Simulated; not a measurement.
**One crystal, many levels of theory: Ge3H2 (hydrogen-terminated (110) film, 3 layers)**

What gap does each level of theory give for Ge3H2 (hydrogen-terminated (110) film, 3 layers), and in what time?

Main program and level: unnamed code; density functionals, hybrids and G0W0, plane waves, PAW.

Most raw output is cut from this account.

**1. Starting point**

The cell holds 10 atoms: 6 Ge and 4 H. Cell: a = 4.001 Å, b = 5.658 Å, c = 36.100 Å, α = 90.0°, β = 90.0°, γ = 90.0°. It derives from Ge. Vacuum lies along c.

The structure was relaxed with PBEsol (ions only). The runs that relaxed it are not among those shown. The Coulomb interaction is cut off across the vacuum.

The logs state that the PAW files were generated under PBE.

**2. PBEsol on the 6×4×1 mesh**

Levels along a band path and on the mesh show where this functional puts the band edges.

This step: DFT, PBEsol, plane waves, PAW; PAW set soft_1.

File input.yaml:

```yaml
crystal:
  lattice:
    - [4.000810168, 0.0, 0.0]
    - [0.0, 5.658, 0.0]
    - [0.0, 0.0, 36.1]
  atoms:
    - { symbol: Ge, position: [0.0, 0.0028933732, 0.4454476019] }
    - { symbol: Ge, position: [0.0, 0.7498390327, 0.5] }
    - { symbol: Ge, position: [0.5, 0.5001609673, 0.5] }
    - { symbol: Ge, position: [0.5, 0.2471066268, 0.4454476019] }
    - { symbol: Ge, position: [0.0, 0.0028933732, 0.5545523981] }
    - { symbol: Ge, position: [0.5, 0.2471066268, 0.5545523981] }
    - { symbol: H, position: [0.0, 0.8434685722, 0.4104954559] }
    - { symbol: H, position: [0.5, 0.4065314278, 0.4104954559] }
    - { symbol: H, position: [0.0, 0.8434685722, 0.5895045441] }
    - { symbol: H, position: [0.5, 0.4065314278, 0.5895045441] }
  periodic: [true, true, false]
kpoints:
  mp_grid: { grid: [6, 4, 1] }
  band_path:
    path: [[0, 0, 0], [0.5, 0, 0], [0.5, 0.5, 0], [0, 0.5, 0], [0, 0, 0]]
    npoints: 10
hamiltonian:
  xc: pbesol
  pseudopotentials: { kind: paw, paw: { folder: soft_1 }, xc_functional: pbe }
scf:
  occupations: { method: fermi_dirac, width: 0.02 }
  n_extra_bands: 7
output:
  eigenvalues: true
  write_density: true
  write_potential: true
  elf: true
  volumetric_format: npy
```

Started as:

```bash
$ dft run input.yaml --threads 3 --pin off --max-ram 92160MiB --backend cuda --events-out ev --progress --plain --runs-dir out --devices 1 --max-vram 13GiB
```

Run time: 20 s. Hardware: 1 × NVIDIA H100 80GB HBM3 (shared by 6 runs) with 3 threads of AMD EPYC 7R13 (Zen 3), shared host; peak memory 1.2 GiB.

This step gave:

```
filled bands                    : 44
gap                             : 1.141 eV
valence top at                  : Γ
conduction bottom at            : Y
least direct gap                : 1.460 eV
cell height                     : 36.1 Å
thickness between outer atoms   : 6.462 Å
ionisation potential (top face) : 4.503 eV
electron affinity (top face)    : 3.361 eV
```

Over mesh and path the gap is 1.141 eV, from k = Γ to k = (0.000, 0.500, 0.000). The least direct gap found is 1.460 eV, at k = Γ. The program's warnings for this run: xc potential rough in thin density.

**3. PBEsol+SOC on the 6×4×1 mesh**

This run has two-component orbitals with spin-orbit coupling.

This step: DFT, PBEsol with spin-orbit coupling, plane waves, PAW; PAW set soft_1.

input.yaml, as its differences from that of step 2:

```diff
@@ -20,15 +20,14 @@
   band_path:
-    path: [[0, 0, 0], [0.5, 0, 0], [0.5, 0.5, 0], [0, 0.5, 0], [0, 0, 0]]
-    npoints: 10
+    path: [[0.0, 0.0, 0.0], [0.5, 0.0, 0.0], [0.5, 0.5, 0.0], [0.0, 0.5, 0.0]]
+    npoints: 1
 hamiltonian:
   xc: pbesol
-  pseudopotentials: { kind: paw, paw: { folder: soft_1 }, xc_functional: pbe }
+  pseudopotentials: { kind: paw_fr, paw: { folder: soft_1 }, xc_functional: pbe }
 scf:
   occupations: { method: fermi_dirac, width: 0.02 }
-  n_extra_bands: 7
+  n_extra_bands: 14
+magnetization:
+  noncollinear: true
+  spin_orbit: true
 output:
   eigenvalues: true
-  write_density: true
-  write_potential: true
-  elf: true
-  volumetric_format: npy
```

The job ended after 14 s (1 × NVIDIA H100 80GB HBM3 (shared by 6 runs) with 3 threads; peak memory 1.3 GiB; 10 s of CPU time).

This step gave:

```
gap                             : 1.135 eV
valence top at                  : Γ
conduction bottom at            : Y
least direct gap                : 1.454 eV
cell height                     : 36.1 Å
thickness between outer atoms   : 6.462 Å
ionisation potential (top face) : 4.495 eV
electron affinity (top face)    : 3.360 eV
```

Over mesh and listed points the gap is 1.135 eV, from k = Γ to k = (0.000, 0.500, 0.000). The least direct gap found is 1.454 eV, at k = Γ. PBEsol+SOC against PBEsol: 1.135 − 1.141 = −0.006 eV, with the same mesh, set of files (read in its fully relativistic form for the spin-orbit run) and cutoff, and both edges at the same k points. The spin-orbit run sees mesh and listed points alone, so its gap is an upper bound: the coupling can move an edge off these points, and the change over the zone, its sign included where it is small, is not known.

**4. HSE06 on the 6×4×1 mesh**

HSE06 mixes in a quarter of exact exchange at short range.

This step: DFT, HSE06, plane waves, PAW; PAW set soft_1.

input.yaml, as its differences from that of step 3:

```diff
@@ -23,10 +23,7 @@
 hamiltonian:
-  xc: pbesol
-  pseudopotentials: { kind: paw_fr, paw: { folder: soft_1 }, xc_functional: pbe }
+  xc: hse06
+  pseudopotentials: { kind: paw, paw: { folder: soft_1 } }
 scf:
-  occupations: { method: fermi_dirac, width: 0.02 }
-  n_extra_bands: 14
-magnetization:
-  noncollinear: true
-  spin_orbit: true
+  occupations: { method: fixed }
+  n_extra_bands: 7
 output:
```

Wall time 61 s (1 × NVIDIA H100 80GB HBM3 (shared by 6 runs) with 3 threads); peak memory 2.1 GiB.

Numbers from this step:

| Property | Result |
| --- | --- |
| gap | 1.905 eV |
| valence top at | Γ |
| conduction bottom at | Y |
| least direct gap | 2.124 eV |
| ionisation potential (top face) | 4.868 eV |
| electron affinity (top face) | 2.964 eV |
| exact-exchange fraction | 0.25 |

Over mesh and listed points the gap is 1.905 eV, from k = Γ to k = (0.000, 0.500, 0.000). The least direct gap found is 2.124 eV, at k = Γ. HSE06 against PBEsol: 1.905 − 1.141 = +0.764 eV, with the same mesh, files and cutoff, and both edges at the same k points.

**5. G0W0@PBEsol, 4×4×1 mesh, 1205 empty bands, screening to 75 eV, PAW set soft_1 files**

G0W0 replaces the xc potential by a self-energy built once from the orbitals of the start. Levels are corrected in the window of bands that the input names, at points of the mesh.

This step: G0W0 on PBEsol, plane waves, PAW; PAW set soft_1.

input.yaml, as its differences from that of step 4:

```diff
@@ -18,13 +18,14 @@
 kpoints:
-  mp_grid: { grid: [6, 4, 1] }
-  band_path:
-    path: [[0.0, 0.0, 0.0], [0.5, 0.0, 0.0], [0.5, 0.5, 0.0], [0.0, 0.5, 0.0]]
-    npoints: 1
+  mp_grid: { grid: [4, 4, 1] }
 hamiltonian:
-  xc: hse06
-  pseudopotentials: { kind: paw, paw: { folder: soft_1 } }
+  xc: pbesol
+  pseudopotentials: { kind: paw, paw: { folder: soft_1 }, xc_functional: pbe }
 scf:
   occupations: { method: fixed }
-  n_extra_bands: 7
-output:
-  eigenvalues: true
+  convergence: { dr2_threshold: 1.0e-10 }
+gw:
+  n_empty_bands: 1205
+  ecut_chi: 75.0
+  qp_bands: [v3, c3]
+  qp_kpoints: band_edges
+  screening: { model: contour_deformation }
```

The job ended after 97 s (1 × NVIDIA H100 80GB HBM3 (shared by 6 runs) with 3 threads; peak memory 6.7 GiB).

This step gave:

```
bands summed                                    : 1249
plane waves in the screening matrix             : 1165
G0W0 gap over the corrected points              : 2.207 eV
k of the valence top                            : 0, 0, 0
k of the conduction bottom                      : 0, -0.5, 0
starting gap on the mesh                        : 1.134 eV
Z at the valence top                            : 0.7460
Z at the conduction bottom                      : 0.7546
least direct G0W0 gap over the corrected points : 2.349 eV
```

Over 5 of 9 irreducible mesh points the G0W0 gap is 2.207 eV, from k = Γ to k = (0.000, -0.500, 0.000). The PBEsol gap of this run on the mesh is 1.134 eV. The two states that bound the G0W0 gap lie that far apart at the start, so the correction of the gap is 2.207 − 1.134 = +1.073 eV.

**6. All levels together**

Each gap is the least one over the points named; times are wall times on shared hosts, not benchmarks. A G0W0 time includes the run's own self-consistent start. Runs with listed points see these and the mesh alone, so an edge that moves elsewhere is missed. Rows marked * are further runs, not shown as steps, whose inputs differ from the G0W0 step on the same start in the columns given; solver thresholds can differ too. Symmetry makes (0.000, 0.500, 0.000) and (0.000, -0.500, 0.000) one point.

```csv
level,mesh,"files, cutoff","bands summed, screening",points,gap (eV),valence top,conduction bottom,least direct gap (eV),time
PBEsol,6×4×1,"soft_1 PAW, 420 eV",-,mesh and path,1.141,Γ,"(0.000, 0.500, 0.000)",1.460,20 s
PBEsol+SOC,6×4×1,"soft_1 PAW, 420 eV",-,mesh and listed points,1.135,Γ,"(0.000, 0.500, 0.000)",1.454,14 s
HSE06,6×4×1,"soft_1 PAW, 420 eV",-,mesh and listed points,1.905,Γ,"(0.000, 0.500, 0.000)",2.124,61 s
G0W0@PBEsol*,4×4×1,"soft_1 PAW, 420 eV","531, 41 eV",5 of 9 irreducible mesh points,2.088,Γ,"(0.000, -0.500, 0.000)",2.167,37 s
G0W0@PBEsol,4×4×1,"soft_1 PAW, 420 eV","1249, 75 eV",5 of 9 irreducible mesh points,2.207,Γ,"(0.000, -0.500, 0.000)",2.349,97 s
```

**7. Results**

| Property | Result |
| --- | --- |
| PBEsol, over mesh and path | 1.141 eV |
| PBEsol+SOC, over mesh and listed points | 1.135 eV |
| HSE06, over mesh and listed points | 1.905 eV |
| G0W0@PBEsol (1249 bands, 4×4×1), over 5 of 9 irreducible mesh points | 2.207 eV |
| known limits | finite bands, screening cutoff and k mesh; no spin-orbit coupling in G0W0 |

The rows run from 1.135 eV (PBEsol+SOC) to 2.207 eV (G0W0@PBEsol (1249 bands, 4×4×1)). They differ in mesh, bands and screening cutoff of G0W0 and the points over which the gap was sought as well as in level, so only pairs that share these are like for like. PBEsol+SOC against PBEsol: 1.135 − 1.141 = −0.006 eV, with the same mesh, set of files (read in its fully relativistic form for the spin-orbit run) and cutoff, and both edges at the same k points. The spin-orbit run sees mesh and listed points alone, so its gap is an upper bound: the coupling can move an edge off these points, and the change over the zone, its sign included where it is small, is not known. HSE06 against PBEsol: 1.905 − 1.141 = +0.764 eV, with the same mesh, files and cutoff, and both edges at the same k points. G0W0@PBEsol (1249 bands, 4×4×1) moves the gap of its own start on the mesh by 2.207 − 1.134 = +1.073 eV, between the same two levels. Both edges that PBEsol shows over mesh and path lie at k points where levels were corrected. Levels at other points were not corrected, so a lower G0W0 gap elsewhere in the zone is not ruled out. What spin-orbit coupling does to the G0W0 levels was not computed, so no sum with the G0W0 gap is formed. For G0W0@PBEsol: from 531 bands and 41 eV to 1249 bands and 75 eV the gap moves by 2.207 − 2.088 = +0.119 eV; bands and screening cutoff rise together, so their parts are not told apart. Two runs can't test a law of convergence, so the limit is not known. The G0W0 runs are scalar-relativistic. No pair of G0W0 runs that differ in the mesh alone is shown (4×4×1 is a supercell whose nearest images lie 16 Å apart), so the error from the mesh is not known here. G0W0 is shown with one set of atomic data (soft_1 PAW), so the error from the files is not known here.

[Paths, hosts, dates, memory and timing lines, banners, echoed tables and standing remarks are left out of the program output.]

[Logs are printed without paths, hosts, clocks, repeated set-up lines and the standing remarks that a program may print on its own settings, such as how far it seeks lower states.]

[Runs of the session that timed out or met a known fault of the program may be left out.]

[Cells called generated may have been cut or substituted from an entry of the Crystallography Open Database or the Materials Project.]

[Hosts, paths, dates, database ids (printed as entryN), source tags and the programs' standing remarks are cut or masked in the printed files.]
